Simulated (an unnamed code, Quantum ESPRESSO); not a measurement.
# Evanescent states of MgSe, zinc blende type, lattice constant set to 5.9 Å, part 4 of 4

Aim: how fast states decay in the gap of MgSe, zinc blende type, lattice constant set to 5.9 Å.

Quantum ESPRESSO 7.5; plane-wave DFT, LDA, GBRV ultrasoft pseudopotentials; cross-check by the unnamed code with PAW datasets.

So far. Step 2 (Self-consistent run): The run needed 9 iterations to bring the estimated error under 1e-09 Ry.

The structure was built from a prototype and need not be the compound's stable phase.

## 5. Cross-check with the unnamed code

As a check, the same structure is run in the unnamed code.

Level of this step: plane-wave DFT, LDA, unnamed-code PAW (unnamed code).

File input.yaml:

```yaml
crystal:
  lattice:
    - [4.171930009, 0.0, 0.0]
    - [0.0, 4.171930009, 0.0]
    - [0.0, 0.0, 5.9]
  atoms:
    - { symbol: Mg, position: [0.0, 0.0, 0.0] }
    - { symbol: Se, position: [0.5, 0.0, 0.25] }
    - { symbol: Mg, position: [0.5, 0.5, 0.5] }
    - { symbol: Se, position: [0.0, 0.5, 0.75] }
kpoints:
  mp_grid: { grid: [6, 6, 6] }
hamiltonian:
  xc: lda
scf:
  occupations: { method: fixed }
  convergence: { dr2_threshold: 1.0e-09 }
output:
  transmission:
    leads: [[0, 0]]
    kpoints: [[0, 0], [0.5, 0], [0.5, 0.5], [0.25, 0]]
    e_range: [-2.04, 4.93]
    de: 0.17
```

On the command line:

```console
dft run input.yaml --threads 2 --pin off --max-ram 4096MiB --backend cpu --events-out ev --progress --plain --runs-dir out
```

Numbers of over 12 decimals in the logs are rounded to 6 here.

What it wrote:

```text
Engine: dft, x86_64-unknown-linux-gnu
Pseudopotentials: kind: paw
Pseudopotential: Mg, paw, valence charge 10, recommended cutoff 420 eV (normal), Mg.paw
Pseudopotential: Se, paw, valence charge 16, recommended cutoff 420 eV (normal), Se.paw
Functional definition: SPW92
  exchange = slater_x
  correlation = pw_c
Crystal: 4 atoms, lattice volume = 102.689 Å³
Basis set: ecut = 420 eV, 1963 PW (Γ)
Bands: 32, of which v1, the nominal top of the filled ones, is band 26 counted from 1 (25 counted from 0)
Symmetry: 16 space group operations
Space group: F-43m (ITA 216), of the structure as read, at distance tolerance 4.7e-5 Å
k-points: 40 of 216 (time reversal used)
Non-local potential: Mg, projectors of the file, l = 0: 3, l = 1: 2, l = 2: 1
Non-local potential: Se, projectors of the file, l = 0: 2, l = 1: 2, l = 2: 3, l = 3: 1
PAW form: soft (Blöchl's): semilocal exchange-correlation on the pseudo side does not see the compensation charge
PAW frozen core: Mg, regenerated for the run's functional, and the local potential with it (the file was generated under x = pbe(κ = 0.804, μ = 0.219515), c = pbe(β = 0.066725))
PAW frozen core: Se, regenerated for the run's functional, and the local potential with it (the file was generated under x = pbe(κ = 0.804, μ = 0.219515), c = pbe(β = 0.066725))
PAW one-centre angular grid: Mg, 110 points (default); XC on 64 Gauss nodes
PAW one-centre angular grid: Se, 590 points (default); XC on 64 Gauss nodes
Initial density: superposition of atomic densities (neutral atoms: chi_scale 0, normalization atom), corrected by the library's trained network
Initial wavefunctions: pseudopotential atomic-orbital guess
Functional: x = slater, c = lda
SCF iter   1: F=—  HF=-14574.679379 eV  |F-HF|=—  |Δ(HF+E_count)|=         —  Δρ=5.43e-3  dr2=1.22e-2  ethr=1.77e-3  ⟨swp⟩=5.0  Hψ=4782  notcnv=0  defer=160
preconditioner: auto → Resta (q_TF=auto, 2.436 Å⁻¹)  ε∞=3.1  [insulator: Δε(μ)=2.474 eV  Ē_g=10.025 eV  n_scr=28 (ndim 8)  ℏωp=14.7 eV  f_vac=0.113  ε∞_Penn≈3.1]
SCF iter   2: F=—  HF=-14574.671124 eV  |F-HF|=—  |Δ(HF+E_count)|=   8.25e-3  Δρ=2.47e-3  dr2=3.33e-3  ethr=2.34e-5  ⟨swp⟩=2.0  Hψ=2720  notcnv=0  defer=160
SCF iter   3: F=—  HF=-14574.670280 eV  |F-HF|=—  |Δ(HF+E_count)|=   8.44e-4  Δρ=6.41e-4  dr2=3.50e-4  ethr=6.41e-6  ⟨swp⟩=2.0  Hψ=2325  notcnv=0  defer=160
SCF iter   4: F=—  HF=-14574.670253 eV  |F-HF|=—  |Δ(HF+E_count)|=   2.66e-5  Δρ=6.17e-5  dr2=3.55e-6  ethr=6.74e-7  ⟨swp⟩=2.0  Hψ=1410  notcnv=0  defer=128
SCF iter   5: F=—  HF=-14574.670252 eV  |F-HF|=—  |Δ(HF+E_count)|=   8.23e-7  Δρ=3.08e-5  dr2=8.31e-7  ethr=6.83e-9  ⟨swp⟩=2.0  Hψ=2165  notcnv=0  defer=76
SCF iter   6: F=—  HF=-14574.670253 eV  |F-HF|=—  |Δ(HF+E_count)|=   5.89e-7  Δρ=7.61e-6  dr2=7.85e-8  ethr=1.60e-9  ⟨swp⟩=2.0  Hψ=2165  notcnv=0  defer=76
SCF iter   7: F=—  HF=-14574.670253 eV  |F-HF|=—  |Δ(HF+E_count)|=   5.61e-8  Δρ=1.26e-6  dr2=3.41e-9  ethr=1.51e-10  ⟨swp⟩=1.9  Hψ=1324  notcnv=0  defer=76
SCF iter   8: F=-14574.670253 eV  HF=-14574.670253 eV  |F-HF|=7.28e-12  |Δ(HF+E_count)|=  9.93e-10  Δρ=1.54e-7  dr2=3.02e-11  ethr=1.92e-12  ⟨swp⟩=8.2  Hψ=4755  notcnv=0
SCF 1 converged in 8 iterations: F = -14574.670253 eV  dr2 = 3.02e-11
  greatest PAW one-centre occupation: 1.000 electrons in one spin orbital (limit 2), on the Mg atom at site 2 (counted from 0), in its partial waves of l = 1
transmission: 8 of 32 steps passed
transmission: 16 of 32 steps passed
transmission: 24 of 32 steps passed
transmission: 32 of 32 steps passed
SCF converged after 8 iterations
Free energy (F): -14574.670253 eV
Harris-Foulkes:  -14574.670253 eV  (|F-HF|=7.28e-12)
Internal energy: -14574.670253 eV  (E = F + TS)
E sigma→0 (E₀):  -14574.670253 eV
Fermi energy:    4.136268 eV
--- Per-component energies (eV) ---
  E_band       = -1549.166072
  E_kinetic    = 393.914586
  E_local      = -8774.487551  (includes V_loc(G=0)·N_el)
  E_nonlocal   = -987.730573
  E_hartree    = 3860.612378
  E_xc         = -266.610710
  E_vxc        = -274.267985  (∫ρ·V_xc dr)
  E_paw        = -4195.189594  (= ΣΔE_a)
  E_vpaw       = 372.181933  (= ΣTr[D̂ρ^β])
  E_aug_tail   = -0.001209  (compensation charges beyond the density's cutoff)
  E_ewald      = -4609.913264
  E_core_change = 4.735683  (= ΣΔE_core)
  E_smearing   = -0.000000  (= −TS)
  E_closure    = 0.000000  (closes the sum)
  Σ components = -14574.670253   (vs F -14574.670253, Δ=0.00e0)
--- Band table (eV; the first three rows and the last of 40) ---
  k-point 0: bands = [... 22 lower, 2.9851, 4.1361, 4.1363, 4.1363, 6.6196, 7.3863, 8.9057, 11.1973, ... 2 higher]
  k-point 1: bands = [... 22 lower, 3.0474, 3.6915, 4.0383, 4.0383, 7.1728, 7.5831, 9.0096, 10.8964, ... 2 higher]
  k-point 2: bands = [... 22 lower, 3.2258, 3.2258, 3.7912, 3.7912, 8.1095, 8.1761, 9.3035, 10.2600, ... 2 higher]
  k-point 39: bands = [... 22 lower, 2.1667, 2.1667, 2.6696, 2.6696, 9.2175, 9.2175, 11.2706, 11.2706, ... 2 higher]
--- Transmission ---
  basis      : 145 plane waves across, 8 finite elements along
  points     : 4, as listed
  energies   : 42 from -2.040000 to 4.930000 eV about the Fermi level, 0.170000 eV apart; the leads are filled to 1.241676 eV, and channels, transmission and decay are at 1.190000 eV
  crystal 0  : Se2Mg2, at the sites [0, 0], period 5.9000 Å: whole cells are its period
    offset         : up to 0.0000 Å between an atom of the period and one for which it stands
    channels       : 0.000000e0 a spin
    conductance    : none, the energies end too early or step too widely for 300 K: set another output.transmission.e_range or a lower de, or, where they end at an eighth of basis.ecutwfc, a higher one
    slowest decay  : 0.1771 /Å at (0.0000, 0.0000)
```

The job ended after 14 s (2 threads of AMD EPYC 9R14 (Zen 4), shared host; peak memory 0.55 GiB).

Read from the output:

* free energy: -14574.6703 eV
* gap by band count: 2.483 eV
* symmetry operations: 16
* slowest decay at the grid energy nearest mid-gap: 0.1771 Å⁻¹
* peak of the smallest κ at the zone centre: 0.1771 Å⁻¹
* peak of the smallest κ at (1/2, 0): 0.3258 Å⁻¹
* peak of the smallest κ at (1/2, 1/2): 0.3790 Å⁻¹
* peak of the smallest κ at (1/4, 0): 0.3465 Å⁻¹
* valence top, on the run's zero: 4.136 eV

K across = (0, 0) in the cell's reciprocal vectors; values within 0.0025 1/Å of each other count once, columns are sorted by size at each energy, a dash where no further value was kept. Im kz of the slowest decaying states against energy, zero at the highest filled level of the SCF mesh:

```
energy (eV)  decay 1 (Å⁻¹)  decay 2 (Å⁻¹)  decay 3 (Å⁻¹)
      -2.04          0.630          0.809           1.33
      -1.70          0.504          0.785           1.30
      -1.36          0.318          0.761           1.27
      -1.02          0.735           1.24              -
      -0.68          0.709           1.20              -
      -0.34          0.681           1.17              -
       0.00        0.00371          0.652           1.13
       0.34          0.127          0.300          0.620
       0.68          0.162          0.397          0.587
       1.02          0.176          0.457          0.550
       1.36          0.175          0.498          0.511
       1.53          0.170          0.489          0.513
       1.87          0.149          0.442          0.536
       2.21          0.108          0.387          0.551
       2.55          0.321          0.559          0.785
       2.89          0.233          0.562          0.725
       3.23         0.0558          0.560          0.658
       3.57          0.554          0.584           1.34
       3.91          0.496          0.544           1.30
       4.25          0.388          0.529           1.27
       4.59         0.0653          0.230          0.510
       4.93          0.124          0.487           1.20
```

K across = (0, 0) in the cell's reciprocal vectors. Re kz of states that move upwards against energy, zero at the highest filled level of the SCF mesh:

```
energy (eV)  channel 1 (Å⁻¹)  channel 2 (Å⁻¹)  channel 3 (Å⁻¹)
      -2.04            0.515                -                -
      -1.87           -0.505                -                -
      -1.70           -0.463                -                -
      -1.53           -0.422                -                -
      -1.36           -0.383                -                -
      -1.02           -0.307            0.259            0.259
      -0.85           -0.270            0.400            0.400
      -0.68           -0.232            0.511            0.511
      -0.51           -0.453           -0.453           -0.193
      -0.34           -0.352           -0.352           -0.151
      -0.17           -0.238           -0.238           -0.103
       0.00                -                -                -
       0.17                -                -                -
       0.34                -                -                -
       0.68                -                -                -
       0.85                -                -                -
       1.02                -                -                -
       1.19                -                -                -
       1.36                -                -                -
       1.53                -                -                -
       1.70                -                -                -
       1.87                -                -                -
       2.04                -                -                -
       2.21                -                -                -
       2.55           0.0567                -                -
       2.72            0.110                -                -
       2.89            0.149                -                -
       3.06            0.182                -                -
       3.23            0.213                -                -
       3.40            0.155            0.242                -
       3.57            0.228            0.272                -
       3.74            0.286            0.301                -
       3.91            0.331            0.337                -
       4.25            0.399            0.435                -
       4.42            0.449            0.496                -
       4.59                -                -                -
       4.76                -                -                -
       4.93            0.221                -                -
```

K across = (1/2, 0) in the cell's reciprocal vectors; values within 0.0025 1/Å of each other count once, columns are sorted by size at each energy, a dash where no further value was kept. Table of Im kz of the slowest decaying states by energy, zero at the highest filled level of the SCF mesh:

```
energy (eV)  decay 1 (Å⁻¹)  decay 2 (Å⁻¹)  decay 3 (Å⁻¹)
      -2.04          0.141           1.09           1.28
      -1.70         0.0946           1.02           1.24
      -1.36          0.946           1.21              -
      -1.02          0.845           1.18              -
      -0.68          0.685           1.14              -
      -0.34         0.0645          0.355           1.11
       0.00          0.191          0.676           1.07
       0.34          0.249          0.752           1.04
       0.68          0.285          0.786           1.00
       1.02          0.307          0.801          0.964
       1.36          0.321          0.804          0.926
       1.53          0.324          0.803          0.906
       1.87          0.326          0.796          0.867
       2.21          0.320          0.785          0.826
       2.55          0.307          0.769          0.784
       2.89          0.285          0.740          0.749
       3.23          0.254          0.695          0.726
       3.57          0.207          0.647          0.700
       3.91          0.129          0.596          0.670
       4.25          0.541          0.637              -
       4.59          0.480          0.600           1.48
       4.93          0.409          0.558           1.45
```

K across = (1/2, 1/2) in the cell's reciprocal vectors; values within 0.0025 1/Å of each other count once, columns are sorted by size at each energy, a dash where no further value was kept. Im kz of the slowest decaying states against energy, zero at the highest filled level of the SCF mesh:

```
energy (eV)  decay 1 (Å⁻¹)  decay 2 (Å⁻¹)
      -2.04         0.0729          0.425
      -1.87          0.367              -
      -1.53          0.158              -
      -1.36              -              -
      -1.02          0.145          0.188
      -0.85          0.213          0.261
      -0.68          0.257          0.303
      -0.34          0.316          0.349
      -0.17          0.337          0.362
       0.00          0.354          0.371
       0.17          0.367          0.376
       0.34          0.378              -
       0.68          0.377          0.394
       0.85          0.373          0.399
       1.02          0.368          0.402
       1.36          0.352          0.404
       1.53          0.342          0.403
       1.87          0.316          0.398
       2.04          0.300          0.393
       2.21          0.282          0.388
       2.55          0.238          0.373
       2.72          0.209          0.364
       3.06          0.128          0.342
       3.23         0.0420          0.329
       3.57          0.298           1.48
       3.74          0.279           1.47
       3.91          0.258           1.45
       4.25          0.205           1.42
       4.42          0.170           1.41
       4.76         0.0279           1.38
       4.93           1.36              -
```

K across = (1/4, 0) in the cell's reciprocal vectors; values within 0.0025 1/Å of each other count once, columns are sorted by size at each energy, a dash where no further value was kept. Table of Im kz of the slowest decaying states by energy, zero at the highest filled level of the SCF mesh:

```
energy (eV)  decay 1 (Å⁻¹)  decay 2 (Å⁻¹)  decay 3 (Å⁻¹)
      -2.04         0.0348          0.747           1.07
      -1.70          0.639           1.03           1.46
      -1.36         0.0939          0.496          0.997
      -1.02          0.142          0.250          0.959
      -0.68          0.125          0.922           1.35
      -0.34          0.884           1.31           1.39
       0.00          0.160          0.169          0.845
       0.34          0.243          0.399          0.806
       0.68          0.290          0.511          0.767
       1.02          0.319          0.587          0.726
       1.36          0.337          0.646          0.685
       1.53          0.342          0.663          0.672
       1.87          0.346          0.619          0.723
       2.21          0.343          0.572          0.791
       2.55          0.333          0.521          0.835
       2.89          0.314          0.465          0.818
       3.23          0.284          0.401          0.796
       3.57          0.238          0.322          0.773
       3.91          0.143          0.210          0.746
       4.25          0.185          0.716          0.871
       4.59          0.241          0.683          0.809
       4.93         0.0994          0.257          0.646
```

## 6. Worked from the printed numbers

T falls as exp(−2κd). With κ = 0.176 1/Å, 10 Å of barrier pass exp(−2 × 0.176 × 10) = 0.029 of that channel, interfaces aside.

## 7. What came out

| Property | Result |
| --- | --- |
| gap on the SCF mesh | 2.48 eV |
| smallest κ at mid-gap among the four k points, at the zone centre | 0.176 Å⁻¹ |
| peak of the smallest κ in the stop band at the zone centre | 0.177 Å⁻¹ |
| peak of the smallest κ in the stop band at (1/2, 0) | 0.325 Å⁻¹ |
| peak of the smallest κ in the stop band at (1/2, 1/2) | 0.378 Å⁻¹ |
| peak of the smallest κ in the stop band at (1/4, 0) | 0.346 Å⁻¹ |
| energy of the peak at the zone centre, over the highest filled level | 1.19 eV |
| peak at the zone centre by the unnamed code | 0.177 Å⁻¹ |

With a gap of 2.48 eV on the mesh, the smallest κ at mid-gap among the four k points, at the zone centre is 0.176 Å⁻¹ (LDA, GBRV ultrasoft). For a barrier with the Fermi level at mid-gap the slowest state found, at the zone centre, loses a factor of ten in probability every 6.5 Å or so. Stop bands away from the zone centre are mostly wider than the gap, so their peaks can lie above the conduction bottom. At the zone centre pwcond's peak is 0.177 and the unnamed code's 0.177 1/Å, 0 % apart. The cell is the a/√2 one, turned by 45°, with two primitive cells, so X along [001] folds onto kz = 0. A semilocal gap is too small, often by a third to a half and by more in narrow-gap crystals, so real barriers decay faster. Spin-orbit coupling is left out; depending on the atoms that carry the levels of interest, it can split and shift them by tens to hundreds of meV.

[Logs are printed without paths, hosts, clocks, repeated set-up lines and the standing remarks that a program may print on its own settings, such as how far it seeks lower states.]

[Hosts, paths, dates, database ids (printed as entryN), source tags and the programs' standing remarks are cut or masked in the printed files.]

[Maps of the electrostatic potential energy from the unnamed code leave out the sawtooth potential of an applied field or a dipole correction, so their vacuum need not be flat; planar profiles and work functions include it.]
